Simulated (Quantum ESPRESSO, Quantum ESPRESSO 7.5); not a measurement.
# puckered SnSe, 1 layer: a series in strain along the second axis

Wanted: a table for puckered SnSe, 1 layer against strain along the second axis, and what can be fitted to it.

Main program and level: Quantum ESPRESSO 7.5; plane-wave DFT, PBE, GBRV ultrasoft pseudopotentials.

Report form: the programs' logs are mostly left out.

### 1. The structure

The cell holds 4 atoms: 2 Sn and 2 Se. Its edges and angles: a = 4.400 Å, b = 4.290 Å, c = 17.794 Å, α = 90.0°, β = 90.0°, γ = 90.0°. It derives from SnSe. Vacuum lies along c.

Set-up: Cell and atoms are first relaxed; each strained cell is then held, the other axis too, and the atoms relax in it. A periodic run with 15 Å of vacuum in the starting cell gives the vacuum levels, and bands follow along a path.

Members -2, -1, 0, 1 and 2 took the same steps and show in the table alone.

### 2. Variable-cell relaxation of the reference

What the set-up leaves free in this member is relaxed.

ref.relax.in

```
&control
  prefix = 'ref.relax'
  outdir = './out'
  pseudo_dir = './pseudo'
  nstep = 80
  forc_conv_thr = 0.0004
  calculation = 'vc-relax'
  etot_conv_thr = 1e-06
/
&system
  ibrav = 0
  nat = 4
  ntyp = 2
  ecutwfc = 50
  ecutrho = 250
  occupations = 'smearing'
  smearing = 'fd'
  degauss = 0.004
/
&electrons
  conv_thr = 1e-09
  mixing_beta = 0.4
  electron_maxstep = 120
  mixing_mode = 'plain'
/
&ions
/
&cell
  cell_dofree = '2Dxy'
  press_conv_thr = 0.3
/
ATOMIC_SPECIES
  Sn  118.7100  sn_pbe_v1.4.uspp.F.UPF
  Se  78.9710  se_pbe_v1.uspp.F.UPF
CELL_PARAMETERS angstrom
  4.40000000000000 0.00000000000000 0.00000000000000
  0.00000000000000 4.29000000000000 0.00000000000000
  0.00000000000000 0.00000000000000 17.79360000000000
ATOMIC_POSITIONS crystal
  Sn  0.060000000000 0.000000000000 0.421499865120
  Se  0.440000000000 0.500000000000 0.427119863322
  Se  0.940000000000 0.000000000000 0.572880136678
  Sn  0.560000000000 0.500000000000 0.578500134880
K_POINTS automatic
  8 8 1 0 0 0
```

The run is started by

```console
OMP_NUM_THREADS=1 mpirun -n 4 pw.x -nk 4 -in ref.relax.in > ref.relax.out
```

It took 27 min on 4 MPI ranks of Arm Neoverse V1, shared host; peak memory 1.1 GiB.

Step by step (22 of 25):

| step | energy less that of the first step (eV) | largest force (eV/Å) | volume (Å³) |
| --- | --- | --- | --- |
| 1 | 0.0000 | 0.7774 | 335.87 |
| 2 | -0.0487 | 0.6253 | 336.92 |
| 3 | -0.0898 | 0.4750 | 337.91 |
| 4 | -0.1309 | 0.2829 | 339.14 |
| 6 | -0.1600 | 0.0780 | 340.17 |
| 7 | -0.1640 | 0.0657 | 339.32 |
| 8 | -0.1698 | 0.0489 | 337.11 |
| 9 | -0.1756 | 0.0863 | 333.53 |
| 10 | -0.1784 | 0.1023 | 330.62 |
| 11 | -0.1800 | 0.0933 | 329.21 |
| 12 | -0.1818 | 0.0598 | 328.30 |
| 14 | -0.1825 | 0.0246 | 328.77 |
| 15 | -0.1829 | 0.0413 | 328.78 |
| 16 | -0.1832 | 0.0533 | 328.49 |
| 17 | -0.1837 | 0.0598 | 327.95 |
| 18 | -0.1843 | 0.0546 | 327.36 |
| 19 | -0.1851 | 0.0333 | 326.91 |
| 20 | -0.1855 | 0.0160 | 327.02 |
| 22 | -0.1858 | 0.0088 | 327.73 |
| 23 | -0.1859 | 0.0068 | 327.81 |
| 24 | -0.1859 | 0.0049 | 327.74 |
| 25 | -0.1675 | 0.0048 | 327.74 |

| cell as run | before | after | change |
| --- | --- | --- | --- |
| a (Å) | 4.400 | 4.320 | -1.8 % |
| b (Å) | 4.290 | 4.263 | -0.6 % |

The atoms that moved most (Å, along periodic axes as changes of fractional coordinates times the final cell, across vacuum about the mean position):

| atom | dx | dy | dz | length |
| --- | --- | --- | --- | --- |
| Se2 | 0.187 | 0.000 | -0.056 | 0.195 |
| Se3 | 0.187 | 0.000 | 0.056 | 0.195 |
| Sn1 | -0.187 | 0.000 | 0.025 | 0.189 |
| Sn4 | -0.187 | 0.000 | -0.025 | 0.189 |

 The last row is no step: it is a fresh SCF in the final cell with a new plane-wave basis, +18 meV from the row before, a sign that the cell is biased by the basis (Pulay stress).

Numbers from this step:

```
free energy  : -5521.3098 eV
Fermi energy : 0.2123 eV
```

### 3. Relaxation with pw.x, -4 %

m0.relax.in

```
&control
  prefix = 'm0.relax'
  outdir = './out'
  pseudo_dir = './pseudo'
  nstep = 40
  forc_conv_thr = 0.0003
  calculation = 'relax'
  tstress = .true.
/
&system
  ibrav = 0
  nat = 4
  ntyp = 2
  ecutwfc = 50
  ecutrho = 250
  occupations = 'smearing'
  smearing = 'fd'
  degauss = 0.002
/
&electrons
  conv_thr = 1e-09
  mixing_beta = 0.4
  electron_maxstep = 120
  mixing_mode = 'plain'
/
&ions
/
ATOMIC_SPECIES
  Sn  118.7100  sn_pbe_v1.4.uspp.F.UPF
  Se  78.9710  se_pbe_v1.uspp.F.UPF
CELL_PARAMETERS angstrom
  4.32011601700000 0.00000000000000 0.00000000000000
  0.00000000000000 4.09295430240000 0.00000000000000
  0.00000000000000 0.00000000000000 17.79360000000000
ATOMIC_POSITIONS crystal
  Sn  0.016648836500 0.000000000000 0.422892239200
  Se  0.483351163500 0.500000000000 0.423994904900
  Se  0.983351163500 0.000000000000 0.576005095100
  Sn  0.516648836500 0.500000000000 0.577107760800
K_POINTS automatic
  8 8 1 0 0 0
```

The run is started by

```console
OMP_NUM_THREADS=1 mpirun -n 4 pw.x -nk 4 -in m0.relax.in > m0.relax.out
```

Run time: 11 min. Hardware: 4 MPI ranks; peak memory 1 GiB.

Relaxation path:

| step | energy less that of the first step (eV) | largest force (eV/Å) |
| --- | --- | --- |
| 1 | 0.0000 | 0.1169 |
| 2 | -0.0007 | 0.0983 |
| 3 | -0.0014 | 0.0827 |
| 4 | -0.0021 | 0.0592 |
| 5 | -0.0028 | 0.0324 |
| 6 | -0.0031 | 0.0414 |
| 7 | -0.0032 | 0.0435 |
| 8 | -0.0034 | 0.0427 |
| 9 | -0.0037 | 0.0386 |
| 10 | -0.0041 | 0.0292 |
| 11 | -0.0044 | 0.0131 |
| 12 | -0.0045 | 0.0044 |

The atoms that moved most (Å):

| atom | dx | dy | dz | length |
| --- | --- | --- | --- | --- |
| Sn1 | -0.033 | 0.000 | -0.025 | 0.041 |
| Sn4 | -0.033 | 0.000 | 0.025 | 0.041 |
| Se2 | 0.033 | 0.000 | 0.009 | 0.034 |
| Se3 | 0.033 | 0.000 | -0.009 | 0.034 |

The relaxed structure:

```xyz
4
Lattice="4.3201 0.0000 0.0000 0.0000 4.0930 0.0000 0.0000 0.0000 17.7936" Properties=species:S:1:pos:R:3
Sn    0.0390    0.0000    7.4996
Se    2.1210    2.0465    7.5534
Se    4.2811    0.0000   10.2402
Sn    2.1991    2.0465   10.2940
```

The relaxation lowers the energy by 1 meV an atom.

Read from the output:

| Item | Value |
| --- | --- |
| free energy | -5521.2323 eV |
| Fermi energy | 0.4912 eV |

### 4. Self-consistent run, -4 %

The self-consistent run of this member.

m0.scf.in

```
&control
  prefix = 'm0.scf'
  outdir = './out'
  pseudo_dir = './pseudo'
  calculation = 'scf'
  tprnfor = .true.
/
&system
  ibrav = 0
  nat = 4
  ntyp = 2
  ecutwfc = 40
  ecutrho = 200
  occupations = 'smearing'
  smearing = 'fd'
  degauss = 0.002
  nbnd = 24
/
&electrons
  conv_thr = 1e-09
  mixing_beta = 0.4
  electron_maxstep = 120
  mixing_mode = 'plain'
/
ATOMIC_SPECIES
  Sn  118.7100  sn_pbe_v1.4.uspp.F.UPF
  Se  78.9710  se_pbe_v1.uspp.F.UPF
CELL_PARAMETERS angstrom
  4.32011601700000 0.00000000000000 0.00000000000000
  0.00000000000000 4.09295430240000 0.00000000000000
  0.00000000000000 0.00000000000000 17.79360000000000
ATOMIC_POSITIONS crystal
  Sn  0.009030484600 0.000000000000 0.421478195100
  Se  0.490969515400 0.500000000000 0.424498629800
  Se  0.990969515400 0.000000000000 0.575501370200
  Sn  0.509030484600 0.500000000000 0.578521804900
K_POINTS automatic
  8 8 1 0 0 0
```

The run is started by

```console
OMP_NUM_THREADS=1 mpirun -n 4 pw.x -nk 4 -in m0.scf.in > m0.scf.out
```

It took 49 s on 4 MPI ranks; peak memory 0.55 GiB.

This step gave:

* free energy: -5521.0595 eV
* Fermi energy: 0.491 eV
* valence top, on the run's zero: 0.1549 eV
* conduction bottom, on the run's zero: 0.8271 eV
* gap by band count: 0.6722 eV

### 5. Electrostatic potential, -4 %

plot_num = 11 writes the bare and Hartree potential, from which vacuum levels or, in a crystal, the mean potential are read.

m0.pot.in

```
&inputpp
  prefix = 'm0.scf'
  outdir = './out'
  filplot = 'm0.pot.dat'
  plot_num = 11
/
```

The run is started by

```console
OMP_NUM_THREADS=1 mpirun -n 4 pp.x -in m0.pot.in > m0.pot.out
```

Run time: 1.1 s. Hardware: 4 MPI ranks; peak memory 0.11 GiB; 4.1 s of CPU time.

Read from the output:

| Item | Value |
| --- | --- |
| slope of the potential above | 9.09e-5 eV/Å |
| upper vacuum line continued to the top atoms, over the valence top | 3.989 eV |
| slope of the potential below | -7.49e-5 eV/Å |
| lower vacuum line continued to the bottom atoms, over the valence top | 3.989 eV |
| vacuum level at the upper face over the valence top of the mesh | 3.989 eV |
| vacuum level at the lower face over the valence top of the mesh | 3.989 eV |

Electrostatic potential energy of an electron; zero at the highest filled level of the SCF mesh. The potential energy, planar mean by z:

| z (Å) | potential energy, planar mean (eV) |
| --- | --- |
| 0 | 3.99 |
| 1 | 3.99 |
| 2 | 3.99 |
| 3 | 3.99 |
| 4 | 3.99 |
| 5 | 3.94 |
| 6 | 3.19 |
| 7 | -8.47 |
| 8 | -10.4 |
| 9 | 1.57 |
| 10 | -15.1 |
| 11 | -3.63 |
| 12 | 3.55 |
| 13 | 3.96 |
| 14 | 3.99 |
| 15 | 3.99 |
| 16 | 3.99 |
| 17 | 3.99 |

### 6. Bands along a path, -4 %

Bands along a path place the edges.

m0.bands.in is the input of step 4 with these lines changed:

```diff
@@ -1,7 +1,6 @@
 &control
-  prefix = 'm0.scf'
+  prefix = 'm0.bands'
   outdir = './out'
   pseudo_dir = './pseudo'
-  calculation = 'scf'
-  tprnfor = .true.
+  calculation = 'bands'
 /
@@ -16,6 +15,6 @@
   degauss = 0.002
-  nbnd = 24
+  nbnd = 26
 /
 &electrons
-  conv_thr = 1e-09
+  conv_thr = 1e-07
   mixing_beta = 0.4
@@ -36,3 +35,8 @@
   Sn  0.509030484600 0.500000000000 0.578521804900
-K_POINTS automatic
-  8 8 1 0 0 0
+K_POINTS crystal_b
+5
+  0.0000000000 0.0000000000 0.0000000000 12
+  0.5000000000 0.0000000000 0.0000000000 12
+  0.5000000000 0.5000000000 0.0000000000 12
+  0.0000000000 0.5000000000 0.0000000000 12
+  0.0000000000 0.0000000000 0.0000000000 1
```

The run is started by

```console
cp -r out/m0.scf.save out/m0.bands.save
cp out/m0.scf.xml out/m0.bands.xml
OMP_NUM_THREADS=1 mpirun -n 4 pw.x -nk 4 -in m0.bands.in > m0.bands.out
```

Wall time 86 s (4 MPI ranks); peak memory 0.43 GiB; 5.7 min of CPU time.

Numbers from this step:

```
valence top, on the run's zero       : 0.3097 eV
conduction bottom, on the run's zero : 0.6197 eV
gap by band count                    : 0.3099 eV
```

Band numbers count within the set of bands kept for display. The electronic bands at the labelled points (eV, zero at the highest filled level of the SCF mesh; v1 is the highest filled band, c1 the lowest empty one):

| point | v4 | v3 | v2 | v1 | c1 | c2 | c3 | c4 |
| --- | --- | --- | --- | --- | --- | --- | --- | --- |
| Γ | -3.21 | -2.54 | -2.07 | -0.89 | 1.07 | 3.35 | 3.35 | 4.32 |
| halfway | -2.68 | -1.77 | -1.09 | -0.98 | 1.22 | 2.23 | 2.73 | 3.47 |
| X | -1.79 | -1.79 | -0.24 | -0.24 | 1.37 | 1.37 | 1.94 | 1.94 |
| halfway | -2.78 | -2.78 | -1.90 | -1.90 | 2.30 | 2.30 | 3.63 | 3.63 |
| S | -3.96 | -3.96 | -2.15 | -2.15 | 3.02 | 3.02 | 4.22 | 4.22 |
| halfway | -2.83 | -2.83 | -1.99 | -1.99 | 2.27 | 2.27 | 3.16 | 3.16 |
| Y | -2.10 | -2.10 | -0.61 | -0.61 | 0.90 | 0.90 | 1.49 | 1.49 |
| halfway | -2.69 | -2.16 | -1.07 | -1.06 | 1.28 | 1.93 | 2.48 | 3.21 |
| Γ | -3.21 | -2.54 | -2.07 | -0.89 | 1.07 | 3.35 | 3.35 | 4.32 |

Along this path the valence top lies near X and the conduction bottom near Y.

### 7. Relaxing the ions, -3 %

m1.relax.in

```
&control
  prefix = 'm1.relax'
  outdir = './out'
  pseudo_dir = './pseudo'
  nstep = 40
  forc_conv_thr = 0.0003
  calculation = 'relax'
  tstress = .true.
/
&system
  ibrav = 0
  nat = 4
  ntyp = 2
  ecutwfc = 50
  ecutrho = 250
  occupations = 'smearing'
  smearing = 'fd'
  degauss = 0.002
/
&electrons
  conv_thr = 1e-09
  mixing_beta = 0.4
  electron_maxstep = 120
  mixing_mode = 'plain'
/
&ions
/
ATOMIC_SPECIES
  Sn  118.7100  sn_pbe_v1.4.uspp.F.UPF
  Se  78.9710  se_pbe_v1.uspp.F.UPF
CELL_PARAMETERS angstrom
  4.32011601700000 0.00000000000000 0.00000000000000
  0.00000000000000 4.13558924305000 0.00000000000000
  0.00000000000000 0.00000000000000 17.79360000000000
ATOMIC_POSITIONS crystal
  Sn  0.016648836500 0.000000000000 0.422892239200
  Se  0.483351163500 0.500000000000 0.423994904900
  Se  0.983351163500 0.000000000000 0.576005095100
  Sn  0.516648836500 0.500000000000 0.577107760800
K_POINTS automatic
  8 8 1 0 0 0
```

The run is started by

```console
OMP_NUM_THREADS=1 mpirun -n 4 pw.x -nk 4 -in m1.relax.in > m1.relax.out
```

Elapsed: 11 min, on 4 MPI ranks; peak memory 1 GiB.

The steps of the relaxation:

| step | energy less that of the first step (eV) | largest force (eV/Å) |
| --- | --- | --- |
| 1 | 0.0000 | 0.0888 |
| 2 | -0.0004 | 0.0742 |
| 3 | -0.0008 | 0.0623 |
| 4 | -0.0012 | 0.0444 |
| 5 | -0.0016 | 0.0250 |
| 6 | -0.0017 | 0.0319 |
| 7 | -0.0018 | 0.0338 |
| 8 | -0.0019 | 0.0334 |
| 9 | -0.0021 | 0.0300 |
| 10 | -0.0023 | 0.0219 |
| 11 | -0.0025 | 0.0101 |
| 12 | -0.0025 | 0.0047 |

The atoms that moved most (Å):

| atom | dx | dy | dz | length |
| --- | --- | --- | --- | --- |
| Sn1 | -0.025 | 0.000 | -0.019 | 0.031 |
| Sn4 | -0.025 | 0.000 | 0.019 | 0.031 |
| Se3 | 0.025 | 0.000 | -0.007 | 0.026 |
| Se2 | 0.025 | 0.000 | 0.007 | 0.026 |

Read from the output:

```
free energy  : -5521.2611 eV
Fermi energy : 0.4215 eV
```

### 8. Ground state, -3 %

m1.scf.in

```
&control
  prefix = 'm1.scf'
  outdir = './out'
  pseudo_dir = './pseudo'
  calculation = 'scf'
  tprnfor = .true.
/
&system
  ibrav = 0
  nat = 4
  ntyp = 2
  ecutwfc = 40
  ecutrho = 200
  occupations = 'smearing'
  smearing = 'fd'
  degauss = 0.002
  nbnd = 24
/
&electrons
  conv_thr = 1e-09
  mixing_beta = 0.4
  electron_maxstep = 120
  mixing_mode = 'plain'
/
ATOMIC_SPECIES
  Sn  118.7100  sn_pbe_v1.4.uspp.F.UPF
  Se  78.9710  se_pbe_v1.uspp.F.UPF
CELL_PARAMETERS angstrom
  4.32011601700000 0.00000000000000 0.00000000000000
  0.00000000000000 4.13558924305000 0.00000000000000
  0.00000000000000 0.00000000000000 17.79360000000000
ATOMIC_POSITIONS crystal
  Sn  0.010951914100 0.000000000000 0.421814174500
  Se  0.489048085900 0.500000000000 0.424382350700
  Se  0.989048085900 0.000000000000 0.575617649300
  Sn  0.510951914100 0.500000000000 0.578185825500
K_POINTS automatic
  8 8 1 0 0 0
```

The run is started by

```console
OMP_NUM_THREADS=1 mpirun -n 4 pw.x -nk 4 -in m1.scf.in > m1.scf.out
```

It took 53 s on 4 MPI ranks; peak memory 0.78 GiB; 3.5 min of CPU time.

Read from the output:

- free energy: -5521.0882 eV
- Fermi energy: 0.4213 eV
- valence top, on the run's zero: 0.03972 eV
- conduction bottom, on the run's zero: 0.8028 eV
- gap by band count: 0.7631 eV

### 9. Relaxing the ions, 3 %

m7.relax.in

```
&control
  prefix = 'm7.relax'
  outdir = './out'
  pseudo_dir = './pseudo'
  nstep = 40
  forc_conv_thr = 0.0003
  calculation = 'relax'
  tstress = .true.
/
&system
  ibrav = 0
  nat = 4
  ntyp = 2
  ecutwfc = 50
  ecutrho = 250
  occupations = 'smearing'
  smearing = 'fd'
  degauss = 0.002
/
&electrons
  conv_thr = 1e-09
  mixing_beta = 0.4
  electron_maxstep = 120
  mixing_mode = 'plain'
/
&ions
/
ATOMIC_SPECIES
  Sn  118.7100  sn_pbe_v1.4.uspp.F.UPF
  Se  78.9710  se_pbe_v1.uspp.F.UPF
CELL_PARAMETERS angstrom
  4.32011601700000 0.00000000000000 0.00000000000000
  0.00000000000000 4.39139888695000 0.00000000000000
  0.00000000000000 0.00000000000000 17.79360000000000
ATOMIC_POSITIONS crystal
  Sn  0.016648836500 0.000000000000 0.422892239200
  Se  0.483351163500 0.500000000000 0.423994904900
  Se  0.983351163500 0.000000000000 0.576005095100
  Sn  0.516648836500 0.500000000000 0.577107760800
K_POINTS automatic
  8 8 1 0 0 0
```

The run is started by

```console
OMP_NUM_THREADS=1 mpirun -n 4 pw.x -nk 4 -in m7.relax.in > m7.relax.out
```

The job ended after 13 min (4 MPI ranks; peak memory 1.1 GiB; 52 min of CPU time).

Relaxation path:

| step | energy less that of the first step (eV) | largest force (eV/Å) |
| --- | --- | --- |
| 1 | 0.0000 | 0.0787 |
| 2 | -0.0004 | 0.0643 |
| 3 | -0.0007 | 0.0513 |
| 4 | -0.0011 | 0.0331 |
| 5 | -0.0013 | 0.0222 |
| 6 | -0.0013 | 0.0242 |
| 7 | -0.0014 | 0.0254 |
| 8 | -0.0015 | 0.0259 |
| 9 | -0.0017 | 0.0268 |
| 10 | -0.0019 | 0.0271 |
| 11 | -0.0021 | 0.0237 |
| 12 | -0.0021 | 0.0167 |
| 13 | -0.0022 | 0.0082 |
| 14 | -0.0022 | 0.0071 |

The atoms that moved most (Å):

| atom | dx | dy | dz | length |
| --- | --- | --- | --- | --- |
| Sn4 | 0.024 | 0.000 | -0.010 | 0.026 |
| Sn1 | 0.024 | 0.000 | 0.010 | 0.026 |
| Se2 | -0.024 | 0.000 | 0.003 | 0.024 |
| Se3 | -0.024 | 0.000 | -0.003 | 0.024 |

The relaxed structure:

```cif
data_structure
_symmetry_space_group_name_H-M 'P 1'
_symmetry_Int_Tables_number 1
_cell_length_a 4.3201
_cell_length_b 4.3914
_cell_length_c 17.7936
_cell_angle_alpha 90.000
_cell_angle_beta 90.000
_cell_angle_gamma 90.000
_cell_volume 337.57
loop_
_atom_site_label
_atom_site_type_symbol
_atom_site_fract_x
_atom_site_fract_y
_atom_site_fract_z
_atom_site_occupancy
Sn1 Sn 0.02211 0.00000 0.42346 1
Se2 Se 0.47789 0.50000 0.42414 1
Se3 Se 0.97789 0.00000 0.57586 1
Sn4 Sn 0.52211 0.50000 0.57654 1
```

Numbers from this step:

- free energy: -5521.3094 eV
- Fermi energy: -0.0665 eV

(Part 1 of 2 ends here.)

[Logs are printed without paths, hosts, clocks, repeated set-up lines and the standing remarks that a program may print on its own settings, such as how far it seeks lower states.]

[Hosts, paths, dates, database ids (printed as entryN), source tags and the programs' standing remarks are cut or masked in the printed files.]

[Maps of the electrostatic potential energy from the unnamed code leave out the sawtooth potential of an applied field or a dipole correction, so their vacuum need not be flat; planar profiles and work functions include it.]
